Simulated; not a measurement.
# Ba2H3F (built on the sites of a database entry of Ba2H3I): phonon inputs changed, part 3 of 3

Which inputs matter for the phonons of Ba2H3F (built on the sites of a database entry of Ba2H3I), and which break the run?

DFT PBEsol, scalar-relativistic, plane waves, PAW.

So far, highest frequency on the path or at a solved wavevector (cm⁻¹): step 3 (phonons on a q mesh) 1113.

The structure was built from a prototype and need not be the compound's stable phase.

**5. Test: response accuracy low**

The change under test: response accuracy low. The key sets when the response loops end. Against the base run the input also has its own field response in place of the typed tensors.

input.yaml

```yaml
crystal:
  lattice:
    - [4.2935918184, 2.8188e-06, 0.0]
    - [-2.1467983504, 3.7183581789, 0.0]
    - [0.0, 0.0, 5.9791168191]
  atoms:
    - { symbol: Ba, position: [0.6666666667, 0.3333333333, 0.7496983071] }
    - { symbol: Ba, position: [0.3333333333, 0.6666666667, 0.2503016929] }
    - { symbol: H, position: [0.6666666667, 0.3333333333, 0.2920896742] }
    - { symbol: H, position: [0.3333333333, 0.6666666667, 0.7079103258] }
    - { symbol: H, position: [0.0, 0.0, 0.5] }
    - { symbol: F, position: [0.0, 0.0, 0.0] }
kpoints:
  mp_grid: { grid: [6, 6, 4] }
hamiltonian:
  xc: pbesol
scf:
  occupations: { method: fixed }
output:
  eigenvalues: true
phonons:
  method: dfpt
  dielectric: true
  rigid_motions: translations
  qmesh: [2, 2, 2]
  temperatures: { t_max: 1000, t_step: 50 }
  qpath:
    path:
      - [[0.0, 0.0, 0.0], [0.5, 0.0, 0.0], [0.33333333, 0.33333333, 0.0], [0.0, 0.0, 0.0], [0.0, 0.0, 0.5], [0.5, 0.0, 0.5], [0.33333333, 0.33333333, 0.5], [0.0, 0.0, 0.5]]
      - [[0.5, 0.0, 0.5], [0.5, 0.0, 0.0]]
      - [[0.33333333, 0.33333333, 0.5], [0.33333333, 0.33333333, 0.0]]
    npoints: 10
  response_accuracy: low
```

The run is started by

```bash
> dft run input.yaml --threads 8 --pin off --max-ram 14336MiB --backend cpu --events-out ev --progress --plain --runs-dir out
```

Numbers of over 12 decimals in the logs are rounded to 6 here.

The program printed:

```text
[...]
Crystal: 6 atoms, lattice volume = 95.457 Å³
Basis set: ecut = 420 eV, 1885 PW (Γ), exchange–correlation on 60×60×80 points (8 copies of the dense FFT grid, shifted against one another)
Bands: 21, of which v1, the nominal top of the filled ones, is band 15 counted from 1 (14 counted from 0)
Symmetry: 12 space group operations
k-points: 47 of 144 (irreducible under 2 space group operations, time reversal used)
[...]
SCF iter   1: F=—  HF=-12577.771840 eV  |F-HF|=—  |Δ(HF+E_count)|=         —  Δρ=9.38e-3  dr2=6.18e-2  ethr=1.77e-3  ⟨swp⟩=4.7  Hψ=4478  notcnv=0  defer=183
[...]
SCF iter   9: F=-12577.754079 eV  HF=-12577.754079 eV  |F-HF|=3.64e-12  |Δ(HF+E_count)|=  6.37e-11  Δρ=5.82e-8  dr2=4.96e-12  ethr=1.00e-12  ⟨swp⟩=12.8  Hψ=7542  notcnv=0
SCF 1 converged in 9 iterations: F = -12577.754079 eV  dr2 = 4.96e-12
[...]
Bands: 16, of which v1, the nominal top of the filled ones, is band 15 counted from 1 (14 counted from 0)
k-points: 42 of 144 (irreducible under 4 space group operations)
[...]
Eigensolver: Dense (42 Hₖ)
SCF iter   1: F=—  HF=-12577.752229 eV  |F-HF|=—  |Δ(HF+E_count)|=         —  Δρ=3.21e-4  dr2=2.20e-5  ethr=1.00e-1
[...]
SCF iter   4: F=-12577.752229 eV  HF=-12577.752229 eV  |F-HF|=6.08e-9  |Δ(HF+E_count)|=   4.13e-7  Δρ=4.53e-6  dr2=1.72e-8  ethr=3.26e-9
SCF 1 converged in 4 iterations: F = -12577.752229 eV  dr2 = 1.72e-8
[...]
SCF converged after 9 iterations
Free energy (F): -12577.754079 eV
[...]
Internal energy: -12577.754079 eV  (E = F + TS)
E sigma→0 (E₀):  -12577.754079 eV
Fermi energy:    7.771586 eV
[...]
--- Band table (eV; the first three rows and the last of 47) ---
  k-point 0: bands = [... 11 lower, 2.8462, 3.9475, 5.0764, 7.7716, 11.1535, 11.1535, 11.4751, 11.4751, ... 2 higher]
  k-point 1: bands = [... 11 lower, 2.8327, 4.3886, 5.1650, 7.6982, 10.5980, 10.5980, 11.4676, 11.5257, ... 2 higher]
  k-point 2: bands = [... 11 lower, 2.8192, 5.0409, 5.0670, 7.5483, 10.3521, 10.3521, 11.3355, 11.5727, ... 2 higher]
  k-point 46: bands = [... 11 lower, 3.1734, 5.6413, 5.8767, 6.1158, 10.5826, 10.8113, 11.6345, 12.1508, ... 2 higher]
[...]
ASR residual: 2.092e-5 → 0.000e0 eV/Å²; symmetrization residual: 7.257e-5 eV/Å²
  ASR residual per site (eV/Å²): 2.09e-5 2.09e-5 7.26e-6 7.26e-6 2.07e-5 1.04e-5
[...]
ε∞ (high-frequency dielectric tensor):
        4.752388    -0.000000     0.000000
       -0.000000     4.752388    -0.000000
        0.000000    -0.000000     4.270087
  ε⁰ (static dielectric tensor: ions relaxed, cell fixed):
       17.174530     0.000000     0.000000
        0.000000    17.174530    -0.000000
        0.000000    -0.000000    21.768295
  ε⁰ − ε∞ (ionic part):
       12.422142     0.000000     0.000000
        0.000000    12.422142    -0.000000
        0.000000    -0.000000    17.498207
[...]
Born effective charges Z* (e; rows j = field, columns β = displacement):
    site 0:
         2.46335   -0.00000    0.00000
        -0.00000    2.46335   -0.00000
         0.00000   -0.00000    2.22855
    site 1:
         2.46335   -0.00000    0.00000
        -0.00000    2.46335   -0.00000
         0.00000   -0.00000    2.22855
    site 2:
        -1.02453    0.00000   -0.00000
         0.00000   -1.02453    0.00000
        -0.00000    0.00000   -1.05140
    site 3:
        -1.02453    0.00000   -0.00000
         0.00000   -1.02453    0.00000
        -0.00000    0.00000   -1.05140
    site 4:
        -1.29054    0.00000   -0.00000
         0.00000   -1.29054    0.00000
        -0.00000    0.00000   -0.74831
    site 5:
        -1.58711    0.00000   -0.00000
         0.00000   -1.58711    0.00000
        -0.00000    0.00000   -1.60599
  Z* charge neutrality: 4.041e-3 e pre-enforcement
[...]
optical modes at Γ without the LO–TO term, one row a degenerate level:
      ω (cm⁻¹)  modes    IR ((D/Å)²/amu)
         76.97      2             0.0000
        110.10      1             0.0000
        125.08      2             9.5985
        158.96      1            13.6099
        432.79      1            41.1628
        494.50      2           105.8630
        500.93      1             0.0000
        736.47      1            13.4466
       1008.81      2             0.0000
       1011.99      2            67.0695
  optical modes at Γ + LO–TO along q̂ = [1.0000, 0.0000, 0.0000]:
      ω (cm⁻¹)  modes    IR ((D/Å)²/amu)
         76.97      2             0.0000
        110.10      1             0.0000
        125.08      1             4.7993
[...]
optical modes at Γ + LO–TO along q̂ = [0.0000, 1.0000, 0.0000]:
      ω (cm⁻¹)  modes    IR ((D/Å)²/amu)
[...]
1011.99      1            33.5347
       1113.40      1            58.1118
  optical modes at Γ + LO–TO along q̂ = [0.0000, 0.0000, 1.0000]:
      ω (cm⁻¹)  modes    IR ((D/Å)²/amu)
         76.97      2             0.0000
        110.10      1             0.0000
        125.08      2             9.5985
        226.66      1             1.6413
        494.50      2           105.8630
        500.93      1             0.0000
        606.31      1            20.0411
        832.43      1            46.5369
       1008.81      2             0.0000
       1011.99      2            67.0695
--- Phonons (arbitrary-q DFPT): 4 irreducible q on the 2×2×2 mesh ---
[...]
interpolated dispersion: 94 rows × 18 modes
[...]
```

Wall time 60 s (8 threads of Arm Neoverse V2, shared host); peak memory 0.85 GiB; 7.3 min of CPU time.

This step gave:

* sum-rule residual before enforcement: 2.09e-5 eV/Å²
* lowest optical zone-centre mode: 76.97 cm⁻¹

Frequencies (cm⁻¹) solved at each irreducible wavevector; negative means imaginary. Frequencies by wavevector, by row:

```csv
q in reciprocal lattice units,star,mode 1,mode 2,mode 3,mode 4,mode 16,mode 17,mode 18
0 0 0,1,0,0,0,77,1009,1012,1012
0 0 -0.5,1,51.7,51.7,56.2,56.2,1009,1013,1013
0 -0.5 0,3,31.3,58.7,73.3,80.9,993.6,1050,1054
0 -0.5 -0.5,3,-34,65.6,67,76,994,1052,1053
```

Without the LO-TO term. Patterns of degenerate modes are one choice out of their space. The modes at Γ (shares of kinetic energy by element, %):

| mode | frequency (cm⁻¹) | symmetry | Ba % | H % | F % |
| --- | --- | --- | --- | --- | --- |
| 1 | 0.0 | acoustic | 93 | 1 | 6 |
| 2 | 0.0 | acoustic | 93 | 1 | 6 |
| 3 | 0.0 | acoustic | 93 | 1 | 6 |
| 4 | 77.0 | Eg | 100 | 0 | 0 |
| 5 | 77.0 | Eg | 100 | 0 | 0 |
| 6 | 110.1 | A1g | 99 | 1 | 0 |
| 7 | 125.1 | Eu | 7 | 0 | 93 |
| 8 | 125.1 | Eu | 7 | 0 | 93 |
| 9 | 159.0 | A2u | 7 | 4 | 88 |
| 10 | 432.8 | A2u | 0 | 96 | 4 |
| 11 | 494.5 | Eu | 0 | 99 | 0 |
| 12 | 494.5 | Eu | 0 | 99 | 0 |
| 13 | 500.9 | A1g | 1 | 99 | 0 |
| 14 | 736.5 | A2u | 0 | 98 | 2 |
| 15 | 1008.8 | Eg | 0 | 100 | 0 |
| 16 | 1008.8 | Eg | 0 | 100 | 0 |
| 17 | 1012.0 | Eu | 0 | 99 | 0 |
| 18 | 1012.0 | Eu | 0 | 99 | 0 |

With response accuracy low the modes on the same q mesh, paired by rank, move by less than 0.1 cm⁻¹.

The log warns of the k mesh: “the force constants stand on the 6×6×4 k-mesh, whose period is 12.93 times the interband length at k = (0.0000, 0.0000, -0.5000), direct gap 2.804 eV, under 14: take them and everything formed from them as unconverged”.

**6. Results**

```yaml
highest_optical_mode_at_the_zone_centre_no_lo_to_term_base: 1012 cm⁻¹
lowest_optical_zone_centre_mode_base: 77.0 cm⁻¹
highest_optical_mode_at_the_zone_centre_no_lo_to_term_a_typed_displacement_of_0p3_a: 1012 cm⁻¹
lowest_optical_zone_centre_mode_a_typed_displacement_of_0p3_a: 77.0 cm⁻¹
highest_optical_mode_at_the_zone_centre_no_lo_to_term_response_accuracy_low: 1012 cm⁻¹
lowest_optical_zone_centre_mode_response_accuracy_low: 77.0 cm⁻¹
```

**Reading.** With finite displacements and a typed displacement of 0.3 Å in place of linear response, the modes at Γ move by up to 0.1 cm⁻¹. The program judged the typed step too long and went on with 0.01875 Å, as its log says. With response accuracy low the modes on the same q mesh, paired by rank, move by less than 0.1 cm⁻¹. The base run itself has imaginary modes: it ran to its end, but the structure is not a minimum. With the field response the log warns that the k mesh is coarse for the force constants too, so the frequencies may not be converged. The q mesh stands for a supercell only 8.6 Å across, so branches between the solved wavevectors are rough. The program warns that the interpolation holds no quadrupole term, so branches close to Γ can be off in this crystal. Spin-orbit coupling is left out, which can matter for the heavy elements here. The starting cell was built on a prototype and not taken from a measurement, so the phase need not exist. These are harmonic frequencies at zero temperature: anharmonic shifts, linewidths and thermal expansion are left out.

[Logs are printed without paths, hosts, clocks, repeated set-up lines and the standing remarks that a program may print on its own settings, such as how far it seeks lower states.]

[Hosts, paths, dates, database ids (printed as entryN), source tags and the programs' standing remarks are cut or masked in the printed files.]
